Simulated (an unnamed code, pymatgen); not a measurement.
## What does LuCo3N look like in a diffractometer?

Space group Pm-3m (no. 221), a = 3.8462 Å.

| site | atom | x | y | z |
| --- | --- | --- | --- | --- |
| 1a | Lu | 0 | 0 | 0 |
| 3c | Co | 1/2 | 1/2 | 0 |
| 1b | N | 1/2 | 1/2 | 1/2 |

A made-up structure: cell and coordinates come from a PBEsol relaxation of a made-up starting structure.

Q: Which lines appear with neutrons of λ = 1.622 Å between 0° and 150°, and how strong are they (lines of intensity 0.1 or more; no thermal factor)?

| 2θ (°) | d (Å) | I | hkl |
| --- | --- | --- | --- |
| 24.345 | 3.8462 | 6.3 | 100 |
| 34.698 | 2.7197 | 59.8 | 110 |
| 42.841 | 2.2206 | 3.9 | 111 |
| 49.885 | 1.9231 | 45.9 | 200 |
| 56.262 | 1.7201 | 5.6 | 210 |
| 62.194 | 1.5702 | 44.5 | 211 |
| 73.224 | 1.3598 | 51.8 | 220 |
| 78.480 | 1.2821 | 4.5 | 221, 300 |
| 83.639 | 1.2163 | 30.6 | 310 |
| 88.746 | 1.1597 | 4.2 | 311 |
| 93.844 | 1.1103 | 27.1 | 222 |
| 98.973 | 1.0668 | 2.9 | 320 |
| 104.175 | 1.0279 | 53.1 | 321 |
| 115.007 | 0.9616 | 19.4 | 400 |
| 120.774 | 0.9328 | 5.9 | 410, 322 |
| 126.910 | 0.9066 | 42.6 | 411, 330 |
| 133.589 | 0.8824 | 4.3 | 331 |
| 141.115 | 0.8600 | 100.0 | 420 |

The strongest lines are 420 at 141.12°, 110 at 34.70° and 321 at 104.17°. These are simulated lines (pymatgen; kinematic powder neutron diffraction, constant wavelength, bound coherent scattering lengths of natural elements, Lorentz factor 1/(sin² θ cos θ), nuclear scattering alone).

Intensity goes as |F|² × multiplicity × Lorentz factor, with F = Σ b exp(−B s²) × Σ exp 2πi(hx + ky + lz) over the elements, s = sin θ/λ (b in fm):

| hkl | s (Å⁻¹) | Lu: b·T × phase sum | Co: b·T × phase sum | N: b·T × phase sum | abs F | m | L | I |
| --- | --- | --- | --- | --- | --- | --- | --- | --- |
| 420 | 0.581 | 7.21 × (1.00) | 2.49 × (3.00) | 9.36 × (1.00) | 24.0 | 24 | 3.4 | 100.0 |
| 310 | 0.411 | 7.21 × (1.00) | 2.49 × (-1.00) | 9.36 × (1.00) | 14.1 | 24 | 3.0 | 30.6 |
| 220 | 0.368 | 7.21 × (1.00) | 2.49 × (3.00) | 9.36 × (1.00) | 24.0 | 12 | 3.5 | 51.8 |

For 420, |F| is 100 % of what all atoms in phase would give; for 310 it is 59 %.

Run times and hardware (LuCo3N), all on 4 threads of Arm Neoverse V2, shared host:

| program | run | level | atoms | k-mesh | cutoff | wall time |
| --- | --- | --- | --- | --- | --- | --- |
| pymatgen | neutron powder pattern | – | – | – | – | 1.2 s |
| unnamed code | cell relaxation | PBEsol, spin-polarised | 5 | 7×7×7 | 420 eV | 21 s |

[A formula made up here can match a known compound.]
